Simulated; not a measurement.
# Br and O on Mg(0001), hcp start, 2x2 cell: work function, bands and core levels, part 3 of 4

Aim: how the adsorbate changes the work function, the valence spectrum and the core levels in Br and O on Mg(0001), hcp start, 2x2 cell.

DFT, PBE, plane-wave PAW, default files, scalar-relativistic.

So far, work function, upper face (eV): step 2 (the clean face) 3.76; step 3 (relaxing the atoms) 3.88.

## Step 4: Layer-resolved bands, DOS and potential (continued)

A(k,E), middle over k along the path and E. Zero: Fermi level.

Ten even steps from '0' (0.00 eV⁻¹) to '9' (1.63 eV⁻¹), each cell a mean:
```
223334100000000000231111112322
343342000000000000122111111233
433451000000000000121221112334
333421100000000000012212222233
235310000000000000013222122432
344111000000000000111221122233
563100010000000001001123322355
941100001111101110001221112339
232010000011111000010133333462
012111010000000001101133346510
011201101100000110001126642000
002121000011111000011121100000
000211111000000001102210000000
000121111100000111021200000000
000011111011111101212000000000
000002111111111111121000000000
000000211100000111210000000000
000000121111111112200000000000
000000012211111121000000000000
000000000233333310000000000000
000000000000100000000000000000
000000000000000000000000000000
```
Columns: k along the path (Å⁻¹) from 0 to 3.11; rows upwards: E (eV) from -7.7 to 3.7.

A(k,E), bottom over k along the path and E. Zero: Fermi level.

Ten even steps from '0' (0.00 eV⁻¹) to '9' (1.74 eV⁻¹), each cell a mean:
```
223245212211111121342213213643
354363111122222110122132333443
445751111001111011132232233444
436621111211001121013224332234
245310000111221100015332223542
453122100001100001112431223245
884111111000000011101233332357
931211111111111111112221123459
231121100011111100121243454562
022111121000000002211135557510
012201112210001221001126652000
002121100123333100111231000000
000311111000000001102210000000
000132111210000121022200000000
000022211011111111213000000000
000002212111111111130000000000
000000322111111112310000000000
000000023221112223100000000000
000000001222332321000000000000
000000000123332200000000000000
000000000000000000000000000000
000000000000000000000000000000
```
Columns: k along the path (Å⁻¹) from 0 to 3.11; rows upwards: E (eV) from -7.7 to 3.7.

Peaks of A(k,E) at the labelled points: for each region the eleven nearest the zero at most, each over 6 % of that point's highest, less those above the energy where the solved bands run out; weight and spread sum the levels within three half widths or 0.3 eV, so near peaks share levels. Peaks of the spectral function, the first 40 of 119 rows:

```
point  weight on  E (eV)  A (1/eV)  weight near the peak  rms spread of levels (eV)
    K      total   -4.58     1.336                 0.955                      0.177
    K      total   -3.74     0.392                 0.218                      0.218
    K      total   -2.38     0.417                 0.202                      0.096
    K      total    -1.8     0.404                  0.13                          0
    K      total   -0.16     6.097                 3.033                      0.051
    K      total    0.52     3.208                 1.806                      0.099
    K      total    1.58     1.784                 1.631                      0.209
    K      total       2     2.618                 1.631                      0.209
    K      total    2.54     2.947                 1.939                      0.167
    K      total    2.84     2.063                 1.939                      0.167
    K      total    3.38     1.859                 0.798                      0.081
    K        top    -3.3     0.241                 0.134                      0.204
    K        top   -2.38     0.338                 0.185                      0.096
    K        top    -1.8     0.266                 0.102                          0
    K        top   -0.78     0.348                 0.169                      0.096
    K        top    -0.2     0.326                 0.152                      0.068
    K        top    0.68     0.463                 0.311                      0.177
    K        top    0.98     0.357                 0.272                      0.156
    K        top    1.58     0.515                 0.476                      0.205
    K        top    1.98     0.736                 0.476                      0.205
    K        top     2.5     0.831                 0.538                      0.175
    K        top    2.86     0.561                 0.538                      0.175
    K     middle   -0.16     2.785                 1.408                      0.051
    K     middle    0.66     0.959                 0.594                      0.159
    K     middle    1.58     0.659                 0.551                      0.215
    K     middle       2     0.837                 0.551                      0.215
    K     middle    2.52     1.032                 0.698                       0.17
    K     middle    2.84     0.745                 0.698                       0.17
    K     middle    3.36     0.509                 0.203                      0.065
    K     bottom   -0.16     2.991                 1.471                      0.048
    K     bottom     0.5     1.979                 1.079                      0.096
    K     bottom    1.58      0.61                 0.603                      0.202
    K     bottom       2     1.045                 0.603                      0.202
    K     bottom    2.56     1.116                 0.702                      0.158
    K     bottom    3.38      0.75                 0.311                      0.062
    Γ      total    -4.5     1.548                 0.809                      0.151
    Γ      total   -4.14     0.858                 1.416                      0.328
    Γ      total    -3.8     1.471                 0.782                       0.14
    Γ      total    -2.3     1.702                 0.772                      0.007
    Γ      total   -0.92      0.86                 0.411                      0.082
```

The DOS has structure finer than the step of the table below, so its rows give means over 1 eV, whole bins alone (the curve runs from -20.8 to 4.28 eV). Peaks (eV: height): total -4.5: 14.2, 0.0: 10.2, 1.7: 10.0, 2.9: 11.0; Mg 3s -3.5: 4.29, -2.7: 5.54, -2.3: 4.67, -1.4: 6.40; Mg 3p* 0.0: 6.88, 1.7: 8.11; Br 4p -4.5: 6.97; O 2p -5.3: 4.56, -4.5: 2.70.

* holds the states left over by the projection beside any projected weight of its own. DOS against E, zero at the Fermi level; means over each step; values in states/eV/cell:

```
E (eV)    total   Mg 3s  Mg 3p*    Br 4p     O 2p     O 2s    Br 4s
   -20        0       0       0        0        0        0        0
   -19     2.00   0.173  9.2e-4   3.0e-5   2.6e-4     1.82        0
   -18  0.00192  1.7e-4       0        0        0  0.00174        0
   -17  0.00191  8.5e-5       0        0        0        0  0.00182
   -16     2.00  0.0891  4.5e-5  0.00362   1.1e-4  0.00157     1.90
   -15        0       0       0        0        0        0        0
   -14        0       0       0        0        0        0        0
   -13        0       0       0        0        0        0        0
   -12        0       0       0        0        0        0        0
   -11        0       0       0        0        0        0        0
   -10        0       0       0        0        0        0        0
    -9        0       0       0        0        0        0        0
    -8        0       0       0        0        0        0        0
    -7    0.145   0.137  9.0e-4  0.00193  0.00418  0.00101   3.3e-4
    -6     3.94    2.44  0.0574    0.385     1.01   0.0123   0.0278
    -5     8.64    3.10   0.212     2.44     2.85   0.0214   0.0155
    -4     6.86    3.30   0.250     2.24     1.06   0.0106  0.00221
    -3     4.97    3.85   0.515    0.299    0.291   0.0148  0.00435
    -2     5.64    4.11    1.16    0.157    0.177   0.0170  0.00835
    -1     6.84    3.61    2.98    0.115    0.112   0.0163  0.00732
     0     7.05    2.22    4.67   0.0800   0.0664   0.0134  0.00662
     1     7.89    2.36    5.39   0.0591   0.0608   0.0167  0.00487
     2     9.13    1.70    7.30   0.0511   0.0576   0.0147  0.00540
     3     10.3    1.37    8.84   0.0516   0.0585  0.00893  0.00442
```

This run's widths, added to any smearing of the DOS itself: Gaussian 0.15 eV, Lorentzian 0.1 eV plus 0.03 an eV of depth. Intensity against binding energy, zero at the Fermi level; values in % of the maximum within 13 eV:

```
binding energy (eV)  21.2 eV  60 eV  1253.6 eV  1486.7 eV  8047.8 eV
                 -1    0.277  0.315      0.432      0.428      0.475
                  0     2.77   4.26       7.37       7.20       7.47
                  1     4.76   6.11       12.8       12.6       13.8
                  2     7.58   8.92       16.9       16.8       18.7
                  3     11.5   11.8       19.0       18.9       20.6
                  4     48.1   36.3       49.6       49.6       50.3
                  5     68.8   78.6       53.0       52.4       51.6
                  6     22.5   31.6       19.8       19.5       20.7
                  7     1.95   2.49       1.96       1.94       2.12
                  8    0.734  0.898      0.771      0.765      0.906
                  9    0.401  0.497      0.505      0.505      0.677
                 10    0.255  0.335      0.421      0.423      0.653
                 11    0.177  0.261      0.422      0.428      0.756
                 12        -  0.232      0.504      0.515       1.02
                 13        -  0.243      0.724      0.748       1.64
                 14        -  0.320       1.34       1.40       3.36
                 15        -  0.682       4.17       4.41       11.4
                 16        -   5.60       45.9       49.0        134
                 17        -   1.45       7.18       7.49       18.1
                 18        -   3.34       6.88       6.60       7.55
                 19        -   19.1       33.9       31.6       23.3
                 20        -   2.03       3.77       3.56       3.19
```

Maxima picked by a test of local sharpness, so broad peaks and shoulders can be missing; peaks within 0.45 eV of a curve's cut are left out. Valence peaks, by row:

```
photon energy (eV)  binding energy (eV)  height (% of the maximum within 13 eV)  main shell  its share (%)
              21.2                 5.15                                   70.99        O 2p          61.64
              21.2                  4.5                                     100       Br 4p          71.87
              21.2                 1.45                                   8.051       Br 4p          35.72
                60                18.85                                   21.08        O 2s          98.52
                60                 16.1                                    6.11       Br 4s          91.09
                60                  5.3                                     100        O 2p          95.29
                60                 4.55                                    65.7        O 2p          84.29
                60                  2.8                                    12.6        O 2p          72.12
                60                  1.5                                   10.97        O 2p          54.29
                60                 0.65                                    7.18        O 2p          45.24
              1254                18.85                                   37.34        O 2s          96.64
              1254                 16.1                                   50.24       Br 4s          97.85
              1254                  4.5                                     100       Br 4p          86.02
              1254                 2.75                                   20.67       Mg 3s           66.1
              1254                  2.3                                   18.43       Mg 3s          70.05
              1254                 1.45                                   22.39       Mg 3s          76.24
              1254                  0.8                                   13.14       Mg 3s          72.32
              1254                 0.15                                   11.38       Mg 3s          66.66
              1487                18.85                                   34.89        O 2s          96.31
              1487                 16.1                                   53.57       Br 4s          98.07
              1487                  4.5                                     100       Br 4p          86.77
              1487                 2.75                                   20.56       Mg 3s          66.47
              1487                  2.3                                   18.32       Mg 3s          70.38
              1487                 1.45                                   22.19       Mg 3s          76.78
              1487                  0.8                                   12.95       Mg 3s          73.17
              1487                 0.15                                   11.12       Mg 3s           67.9
              8048                18.85                                   25.66        O 2s          90.21
              8048                 16.1                                   146.1       Br 4s          99.41
              8048                  4.5                                     100       Br 4p          87.19
              8048                 2.75                                    22.7       Mg 3s             71
              8048                  2.3                                   20.38       Mg 3s          73.88
              8048                 1.45                                   24.66       Mg 3s          80.37
              8048                 0.15                                   11.52       Mg 3s          74.92
```

The planar mean, electrostatic potential oscillates, so the rows of the table below give means over windows of 2.59 Å about each position, cut where the curve ends. Its maxima inside the range that stand out by 2 % of the span (Å: eV): 8.9: 0.925, 11.4: 0.976, 14.0: 0.738, 16.5: 0.131. Its minima: 7.5: -11.9, 10.1: -11.8, 12.7: -11.3, 15.3: -13.2, 17.2: -1.58.

From the Fermi level. The planar mean, electrostatic potential by z; means over each step:

```
z (Å)  planar mean, electrostatic potential (eV)
 1.29                                       3.77
 3.88                                       3.71
 6.47                                      -2.02
 9.06                                      -4.09
11.65                                      -3.94
14.24                                      -4.84
16.84                                      -1.40
19.42                                       3.74
22.02                                       3.88
```

The intensity has structure finer than the step of the table below, so its rows give means over 1 eV, whole bins alone (the curve runs from -20.8 to 1.38 eV). Peaks (eV: height): Br K-beta valence -4.5: 100.0; Br K-beta valence, E along x -4.5: 106; Br K-beta valence, E along y -4.3: 107; Br K-beta valence, E along z -4.8: 90.9; Br L3-N1 -16.1: 99.9.

Shapes are the site's partial DOS without matrix elements, which overweights lines from ligand s bands. Intensity against emission energy less the core level's binding energy, zero at the Fermi level; means over each step; 7 of 10 lines; values in % of the unpolarised maximum:

```
emission energy less the core level's binding energy (eV)  Br K-beta valence  Br K-beta valence, E along x  Br K-beta valence, E along y  Br K-beta valence, E along z  Br L3-N1     O K  O K, E along x
                                                      -20              0.877                         0.860                         0.859                         0.910      4.08  0.0389          0.0392
                                                      -19               1.01                         0.982                         0.980                          1.05      7.27  0.0485          0.0456
                                                      -18               1.17                          1.13                          1.13                          1.25      16.0  0.0522          0.0524
                                                      -17               1.38                          1.31                          1.31                          1.52      48.6  0.0603          0.0618
                                                      -16               1.64                          1.55                          1.55                          1.81      88.7  0.0731          0.0747
                                                      -15               1.93                          1.85                          1.85                          2.08      37.3  0.0862          0.0892
                                                      -14               2.32                          2.25                          2.25                          2.46      13.1   0.106           0.110
                                                      -13               2.88                          2.80                          2.79                          3.04      6.32   0.135           0.141
                                                      -12               3.68                          3.57                          3.56                          3.91      3.69   0.177           0.186
                                                      -11               4.88                          4.70                          4.68                          5.24      2.43   0.243           0.257
                                                      -10               6.77                          6.48                          6.45                          7.40      1.74   0.356           0.380
                                                       -9               10.0                          9.46                          9.40                          11.2      1.35   0.575           0.623
                                                       -8               16.2                          15.0                          14.9                          18.8      1.19    1.11            1.23
                                                       -7               29.4                          26.5                          26.3                          35.3      1.46    3.60            4.20
                                                       -6               56.2                          52.1                          51.4                          64.9      2.55    36.5            48.2
                                                       -5               90.6                          92.6                          91.0                          88.2      2.17    77.8            73.8
                                                       -4               89.4                          94.9                          98.4                          75.0      1.23    34.9            25.1
                                                       -3               55.9                          58.5                          60.8                          48.2      1.08    11.2            11.6
                                                       -2               32.7                          33.9                          33.2                          30.9      1.20    6.70            6.78
                                                       -1               20.4                          20.8                          19.7                          20.6      1.07    4.19            4.59
                                                        0               12.9                          13.0                          12.3                          13.3     0.700    1.84            1.87
```

Shapes are the site's partial DOS without matrix elements, which overweights lines from ligand s bands. Emission peaks, by row:

```
                        line  energy (eV)  height (%)
           Br K-beta valence         -4.5         100
Br K-beta valence, E along x         -4.5       106.1
Br K-beta valence, E along y        -4.35       106.7
Br K-beta valence, E along z        -4.85       90.91
                    Br L3-N1        -16.1         100
                         O K         -5.3         100
                         O K        -4.55       59.37
              O K, E along x         -5.4       118.9
              O K, E along x         -4.6       48.33
              O K, E along x        -1.55       6.948
              O K, E along y         -5.4       98.37
              O K, E along y        -4.55       59.52
              O K, E along y         -1.5       6.304
              O K, E along z         -5.1       124.6
              O K, E along z        -4.55       70.76
              O K, E along z         -2.7       9.606
                     Mg L2,3         -5.4       52.77
                     Mg L2,3        -4.55       57.16
                     Mg L2,3         -3.6       67.89
                     Mg L2,3         -2.7       79.94
                     Mg L2,3         -2.3       72.05
                     Mg L2,3        -1.45         100
                     Mg L2,3        -0.75       51.99
                     Mg L2,3        -0.15       43.61
```

Cost of the run (SCF, states at listed k-points and DOS, PBE, Mg16BrO, 18 atoms, k-mesh 6×6×1, cutoff 420 eV): 1.9 min of wall time on 8 threads of Arm Neoverse V1, shared host.

[end of part 3 of 4]

[Logs are printed without paths, hosts, clocks, repeated set-up lines and the standing remarks that a program may print on its own settings, such as how far it seeks lower states.]

[Hosts, paths, dates, database ids (printed as entryN), source tags and the programs' standing remarks are cut or masked in the printed files.]

[Maps of the electrostatic potential energy from the program leave out the sawtooth potential of an applied field or a dipole correction, so their vacuum need not be flat; work functions include it.]
